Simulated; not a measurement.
# How settings change the result for liquid K2CO3 at 1190 K (180 atoms), part 2 of 2

One fixed geometry of liquid K2CO3 at 1190 K (180 atoms) is solved on a ladder of settings. A setting counts as converged where the r.m.s. difference of forces stays under 1 % of the r.m.s. force.

Kohn-Sham DFT, PBE, PAW (set soft_2), plane waves.

The cell: 30 C, 90 O and 60 K. The network of bonds at the start is that of the classical potential that made the cell. Sampling is at Γ alone, for a cell whose shortest periodic width is 15 Å.

So far. Step 6 (Support functions medium): Forces differ from the reference by 6.4 meV/Å r.m.s., 0.25 % of their size, well within a tolerance of 1 %; the energy by -4.9 meV/atom. It took 2.6 min and 19 cycles; the reference's time can't be set against it, since the two runs asked for unlike analyses. The two runs also began from different starting densities, which bears on cycles and time. Step 7 (Spin polarised): Forces differ from the reference by 0.011 meV/Å r.m.s., 4.0e-4 % of their size.

## 8. Functional RPBE

This functional strengthens the gradient correction of exchange, which tends to weaken binding against PBE.

This step: Kohn-Sham DFT, RPBE, PAW (set soft_2), plane waves.

input.yaml

```yaml
crystal:
  lattice:
    - [15.35959, 0.0, 0.0]
    - [0.0, 15.35959, 0.0]
    - [0.0, 0.0, 15.35959]
  atoms:
    [... the 180 atom lines of step 2 ...]
kpoints:
  mp_grid: { grid: [1, 1, 1] }
hamiltonian:
  xc: rpbe
scf:
  occupations: { method: gaussian, width: 0.05 }
output:
  forces: true
  stress: true
  populations: true
  dos:
    method: { smearing: { sigma: 0.15 } }
    de: 0.1
    projected: { site_lists: { C: [C], K: [K], O: [O] } }
  eigenvalues: true
```

Started as:

```bash
dft run input.yaml --threads 16 --pin off --max-ram 31232MiB --backend cpu --events-out ev --progress --plain --runs-dir out
```

The job ended after 55 s (16 threads of Arm Neoverse V1, shared host; peak memory 6.4 GiB; 14 min of CPU time).

Forces differ from the reference by 128 meV/Å r.m.s., 5.1 % of their size; the pressure by +2.0 GPa and the gap by +0.065 eV.

## 9. Support functions low

The cell is solved in localised support functions.

This step: Kohn-Sham DFT, PBE, PAW (set soft_2), localised support functions (low).

input.yaml, the sections that differ from step 8:

```yaml
hamiltonian:
  xc: pbe
scf:
  occupations: { method: gaussian, width: 0.05 }
  eigensolver: { kind: { support_functions: { accuracy: low } } }
  mixing: { beta: 0.4 }
  max_iter: 150
output:
  forces: true
  stress: true
  populations: true
  dos:
    method: { smearing: { sigma: 0.1 } }
    de: 0.1
    projected: { site_lists: { C: [C], K: [K], O: [O] } }
  eigenvalues: true
# crystal, kpoints: as in step 8
```

The job ended after 2.3 min (16 threads; peak memory 8.1 GiB; 35 min of CPU time).

Keys that differ from the reference: support_functions.accuracy = "low", scf.max_iter = 150 and scf.mixing.beta = 0.4.

Forces differ from the reference by 6.4 meV/Å r.m.s., 0.25 % of their size, well within a tolerance of 1 %; the energy by -4.9 meV/atom. It took 2.3 min and 17 cycles; the reference's time can't be set against it, since the two runs asked for unlike analyses. The two runs also began from different starting densities, which bears on cycles and time.

## 10. R2SCAN+rVV10 (500 eV)

The model changes to r2SCAN+rVV10: the semilocal functional is swapped along with the treatment of dispersion, so the differences belong to both. Besides, the cutoff goes from 420 to 500 eV.

This step: Kohn-Sham DFT, r2SCAN+rVV10, PAW (set soft_2), plane waves.

input.yaml, the sections that differ from step 9:

```yaml
hamiltonian:
  xc: r2scan
  dispersion: rvv10
scf:
  occupations: { method: gaussian, width: 0.05 }
output:
  forces: true
  stress: true
  populations: true
  dos:
    method: { smearing: { sigma: 0.15 } }
    de: 0.1
    projected: { site_lists: { C: [C], K: [K], O: [O] } }
  eigenvalues: true
# crystal, kpoints: as in step 9
```

It took 2.9 min on 16 threads; peak memory 15 GiB.

Keys that differ from the reference: hamiltonian.dispersion = "rvv10" and hamiltonian.xc = "r2scan".

Forces differ from the reference by 218 meV/Å r.m.s., 8.7 % of their size; the pressure by -2.4 GPa and the gap by +0.40 eV. It took 2.9 min and 11 cycles; the reference's time can't be set against it, since the two runs asked for unlike analyses.

## 11. All settings compared

Each row is set against the plane-wave reference (Kohn-Sham DFT, PBE, PAW (set soft_2), plane waves; r.m.s. force component 2.51 eV/Å). Energies are set beside the reference only for runs with its functional, potentials and electron count. The program adds a Pulay correction for the finite basis to its stress, so pressure follows the cutoff otherwise than in a code without one. Times are for 16 threads of Arm Neoverse V1, shared host. The reference's time includes grids, which some other runs skip.

```
                                          run  Δ force, r.m.s. (meV/Å)  share of r.m.s. force (%)  Δ energy (meV/atom)  Δ pressure (GPa)  Δ gap (eV)  cycles     time  host memory (GiB)
                                    reference                        -                          -                    -                 -           -      11     61 s                6.4
                                cutoff 250 eV                      300                       12.0                 1094           -0.0425     -0.0331      12     33 s                3.4
                   functional r2SCAN (500 eV)                      233                       9.31                    -             -1.89       0.485      11  1.7 min                 13
charge -1 (smearing 0.025 eV, spin polarised)                     53.8                       2.15                    -                 -           -      20  1.9 min                 11
                     support functions medium                     6.37                      0.254                -4.89           -0.0178      6.0e-4      19  2.6 min                8.1
                             spin polarised §                    0.011                     4.0e-4                    0                 0     -2.0e-4      17    100 s                 10
                              functional RPBE                      128                       5.10                    -              1.96      0.0646      11     55 s                6.4
                        support functions low                     6.38                      0.255                -4.89           -0.0181      5.0e-4      17  2.3 min                8.1
                        r2SCAN+rVV10 (500 eV)                      218                       8.69                    -             -2.36       0.398      11  2.9 min                 15
```

§ No starting moments were typed, so this run doesn't test for magnetism.

## 12. What the reference run shows

With the settings judged, the reference run is read for its physics.

Length of the force by element:

```
element  coordination  atoms  mean length of the force (eV/Å)  spread  least  most
      C           all     30                             5.54    2.67   1.59  11.3
      K           all     60                            0.670   0.304  0.215  1.73
      O           all     90                             4.14    2.76  0.506  13.2
```

Löwdin charges by element (they lack the spilled electrons, 0.058 e an atom on average):

```
element  coordination  atoms  mean charge (e)  spread   least    most
      C           all     30            0.653  0.0254   0.582   0.695
      K           all     60            0.847  0.0144   0.824   0.902
      O           all     90           -0.667  0.0487  -0.773  -0.553
```

Density of states as counts of states in windows of 1 eV (from the Fermi level), total and the larger projections:

```
from (eV)  to (eV)  total    O p   K s   C p    K p
      -18      -17    0.1    0.0   0.0   0.0    0.1
      -17      -16   12.3    0.1   0.0   0.0   12.2
      -16      -15  106.7    0.6   0.3   0.1  105.4
      -15      -14  211.3    1.9   0.6   0.4  208.1
      -14      -13   29.6    0.3   0.1   0.1   29.1
      -13      -10    0.0    0.0   0.0   0.0    0.0
      -10       -9   24.4   13.4   0.7   0.2    0.3
       -9       -8   46.8   26.9   1.1   3.8    0.6
       -8       -7  144.0   90.6   1.4  32.3    1.3
       -7       -6   24.9   16.3   0.2   4.0    0.2
       -6       -5    0.0    0.0   0.0   0.0    0.0
       -5       -4   24.7   23.5   0.6   0.1    0.1
       -4       -3  149.4  143.0   2.4   0.4    0.6
       -3       -2   69.4   66.9   0.7   0.2    0.2
       -2       -1   46.0   44.8   0.2   0.0    0.1
       -1        0   10.5   10.2   0.0   0.0    0.0
        0        1    4.2    0.7   2.2   0.5    0.0
        1        2   19.6    1.8  12.7   1.1    0.2
        2        3   40.7    4.0  21.2   3.3    0.2
        3        4   79.6    8.0  23.1   8.1    0.2
        4        5  119.2    9.1  17.0   9.8    0.1
```

Between -26 and -18 eV lie 180 more states.

The stored curve holds about 1080 of the 1200 electrons; the rest, give or take the few that broadening carries across the Fermi level, lie in deeper levels below its range.

The levels nearest the highest filled one (over half full), pooled over k-points and spins:

```
level less the highest filled one (eV)  occupation
                                -0.446           2
                                -0.193           2
                                -0.164           2
                                -0.110           2
                               -0.0927           2
                                     0           2
                                  1.23           0
                                  1.40           0
                                  1.75           0
                                  1.95           0
                                  2.03           0
                                  2.05           0
```

Valence density in the ab plane at fractional z = 0.021, with atoms of C and O and K within 0.2 Å of it. It is the smooth field of the valence electrons, not physical close to the nuclei.

Ten steps, logarithmic in the rise over the least value, from '0' (0.0 e/Å³) to '9' (6.1 e/Å³), each cell a mean:
```
2221000246876310000011112211111112221112332
1110000247997410001356652100000112332123432
0000000135775310002588874100000001221112221
0000000011221100001467763100000000011355531
1001123321000000000123221012221000013688863
1234467874100000000000000246874210012578752
3566779984200000000000001369996433321233322
3566655542100000110000001246777678752100011
2333321111000012332100001245777678752100111
4211000000000023443110001368986433321014666
6310000011110012222111000246764210000136898
5200001256653111111222100012221000000025787
1000002479985212211222100000000000000012333
0000013578763211211111000122100000122122110
0000024677531111110000001344310013465422110
1000023565421001110000001233210124799732111
2100012232110000000000000011000014687531233
2100011211000000000000000000000001233211233
2100246664100000000123431111100000000001122
3211478986310000001368975444321000112111244
3211367875211100001379987765421001345432244
1100023332334320000235567764311001345531112
0000000124565421000011358874211000122210000
1111000246776420000001246653212111100001111
```
Columns run along a (15.4 Å), rows up along b (15.4 Å). Atoms in or near the plane, at fractional coordinates: C at (0.24, 0.01), O at (0.25, 0.93), C at (0.58, 0.12), O at (0.51, 0.16), C at (0.70, 0.66), O at (0.66, 0.73), C at (0.20, 0.39), O at (0.23, 0.47), C at (0.08, 0.71), O at (0.16, 0.73), K at (0.17, 0.17).

Electrostatic potential energy in the ab plane at fractional z = 0.021, with atoms of C and O and K within 0.2 Å of it. With pseudopotentials it is smooth inside the atoms' cores, unlike the true potential.

Values in eV, 13 rows by 16 columns, each cell a mean:
```
  4   4   6 -14 -19   7   5  -1  -2   6   6   6   8   9   8   7
  5   5   7   2  -1   7   4 -20 -29   3   7   8   9   7   3   4
  4   5   3   7   6   6   5   2   1   7   6   9   8   0 -31 -11
 -6 -28 -27  -2   7   7   7   6   6   6 -29  -7   4   5  -3   2
  2  -5   5   6   7   8   8   7   6   7 -15 -27 -17   5   5   4
 -3   5   6   6   7   8   8   8   8   7 -19   2   8   7  -7 -30
  1   6   7 -17  -2   5   5   8   8   7   7   7   7   6   0 -14
  6   6  -6 -29   1   3   3   5   5   1   1   6   6   5   8   7
  5   7   0  -8   5   3   3   5   4   1   1   7   0 -25   6   4
  3   5   3   5   6   6   6   7   7   6   7   8   8   6   6   2
  7   0 -32 -15   6   7   8  -1 -15  -3   6   8   5   3   5   6
  8   4  -7  -1   6   8   8   3 -15 -33   2   7   2  -7   2   7
  5   5   5 -15 -16   7   6   6   4 -11   6   5   5   5   7   8
```
Columns run along a (15.4 Å; values clipped at the 3rd and 97th percentile), rows up along b (15.4 Å). Atoms in or near the plane, at fractional coordinates: C at (0.24, 0.01), O at (0.25, 0.93), C at (0.58, 0.12), O at (0.51, 0.16), C at (0.70, 0.66), O at (0.66, 0.73), C at (0.20, 0.39), O at (0.23, 0.47), C at (0.08, 0.71), O at (0.16, 0.73), K at (0.17, 0.17).

Mean Löwdin charges: C +0.65, K +0.85, O -0.67 e (they miss 0.86 % of the electrons, so they add up to more than the cell's charge). The largest share in the top eV of filled states is O p (99 % of the projected weight), and in the lowest eV of empty states K s (68 % of the projected weight).

## 13. Structure statistics

Bonds and neighbours are counted at the geometry of the runs.

Density 1.9 g/cm³, 20.13 Å³ an atom.

g(r), total and by pair (bins of 0.2 Å):

```
r (Å)  total   O-O   O-K    O-C   K-K   K-C   C-C
 1.10   0.54  0.00  0.00   3.20  0.00  0.00  0.00
 1.30   4.45  0.00  0.00  26.65  0.00  0.00  0.00
 1.50   0.04  0.00  0.00   0.26  0.00  0.00  0.00
 1.70   0.00  0.00  0.00   0.00  0.00  0.00  0.00
 1.90   0.00  0.00  0.00   0.00  0.00  0.00  0.00
 2.10   1.14  4.54  0.00   0.00  0.00  0.00  0.00
 2.30   0.60  2.23  0.14   0.00  0.00  0.00  0.00
 2.50   0.47  0.00  1.42   0.00  0.00  0.00  0.00
 2.70   1.14  0.00  3.25   0.00  0.11  0.33  0.00
 2.90   1.08  0.08  2.43   0.00  0.29  1.97  0.00
 3.10   0.92  0.15  1.59   0.05  0.59  2.51  0.00
 3.30   1.05  0.46  1.52   0.10  1.09  2.65  0.00
 3.50   0.88  0.38  0.91   0.22  1.36  2.65  0.00
 3.70   0.86  0.83  0.72   0.43  1.35  1.75  0.00
 3.90   0.98  0.74  0.95   0.49  1.42  2.09  0.42
 4.10   0.98  0.87  1.04   0.85  0.95  1.29  0.78
 4.30   1.06  1.32  0.98   1.05  1.27  0.65  0.35
 4.50   0.97  0.81  1.07   1.03  1.31  0.64  0.95
 4.70   0.98  1.19  0.85   1.40  0.77  0.47  0.87
 4.90   1.12  1.40  1.01   1.33  1.09  0.40  1.73
 5.10   0.99  1.16  0.78   1.50  0.92  0.43  1.35
 5.30   1.08  1.44  0.65   1.48  1.17  0.54  2.29
 5.50   1.03  1.12  0.77   1.57  1.12  0.53  1.92
 5.70   0.95  1.09  0.82   1.20  0.98  0.50  1.47
 5.90   1.04  1.21  0.83   1.30  1.03  0.76  1.77
 6.10   1.03  1.06  0.95   1.09  1.01  0.89  1.81
 6.30   0.97  0.97  0.94   1.01  0.93  1.03  0.88
 6.50   1.14  1.24  1.04   1.17  1.09  1.27  0.99
```

Local excerpt of 11 atoms (numbers count through the whole input) about O96, which bears the longest force; x, y, z are measured from there.

```
atom      x      y      z  distance (Å)  Löwdin charge (e)     Fx     Fy  Fz (eV/Å)
 O96   0.00   0.00   0.00          0.00              -0.60   6.44  -8.09      -8.16
 C93  -0.61   0.56   0.79          1.15               0.69  -4.31   7.31       5.42
 O94  -0.32   1.82   0.93          2.07              -0.72  -0.04   2.70       1.24
 O95  -1.60   0.12   1.44          2.16              -0.70  -2.63  -1.78       1.56
K151   1.34   0.74  -2.25          2.72               0.84  -0.22   0.41       0.01
K161   2.58  -1.05   0.21          2.80               0.85   0.73   0.01      -0.04
K146   0.21  -2.25   2.31          3.23               0.83   0.41   0.08      -0.19
K172  -0.74  -2.91  -1.62          3.41               0.87   0.70  -0.03      -0.26
K167  -2.99   1.01  -1.51          3.50               0.86   0.17   0.44       0.14
 O44   2.09  -1.91  -2.39          3.70              -0.71  -0.36   0.54       1.05
 O88  -1.84  -3.17   0.85          3.77              -0.62   0.70   2.91       2.78
```

## 14. Results

| Property | Result |
| --- | --- |
| free energy per atom | -838.3894 eV/atom |
| pressure | 4.676 GPa |
| r.m.s. force component | 2.507 eV/Å |
| gap (highest filled to lowest empty level) | 1.225 eV |
| wall time of the 9 DFT runs | 15 min |

In words: No finished run tests a higher cutoff or a denser k-mesh on its own, so convergence there is open. Of the numerical variants, support functions medium (0.25 %) and support functions low (0.25 %) stay within 1 % of the reference; cutoff 250 eV (12 %) lies over 1 %. Among the changes of functional, dispersion, potentials or spin set against this reference that can be judged, functional r2SCAN (500 eV) moves the forces most, by 233 meV/Å r.m.s. (9.3 %). Left aside here: spin polarised (0.011 meV/Å). At 180 atoms the fastest of the runs at a preset level, support functions low, takes roughly 2.3 times the time of plane waves (whose run also made extra analyses, so the like-for-like ratio is larger), in 17 SCF cycles against 11. Differences between support functions and plane waves include what basis error the plane-wave run still has.

Between filled and empty levels lie 1.23 eV (at Γ alone); a semilocal functional tends to put such gaps too low. In a disordered cell it changes from sample to sample and from frame to frame.

**Limits.** In the spin-polarised runs the search for a state of lower energy was switched off. The force components of 2.5 eV/Å r.m.s. hold both thermal displacement and the mismatch between the potential that made the cell and DFT. The pressure of 4.7 GPa is that of one thermal frame, in which the classical model's bond lengths enter as well as the volume, without the kinetic term. Charged cells carry a uniform neutralising background, with no correction for images.

[Logs are printed without paths, hosts, clocks, repeated set-up lines and the standing remarks that a program may print on its own settings, such as how far it seeks lower states.]

[Hosts, paths, dates, database ids (printed as entryN), source tags and the programs' standing remarks are cut or masked in the printed files.]
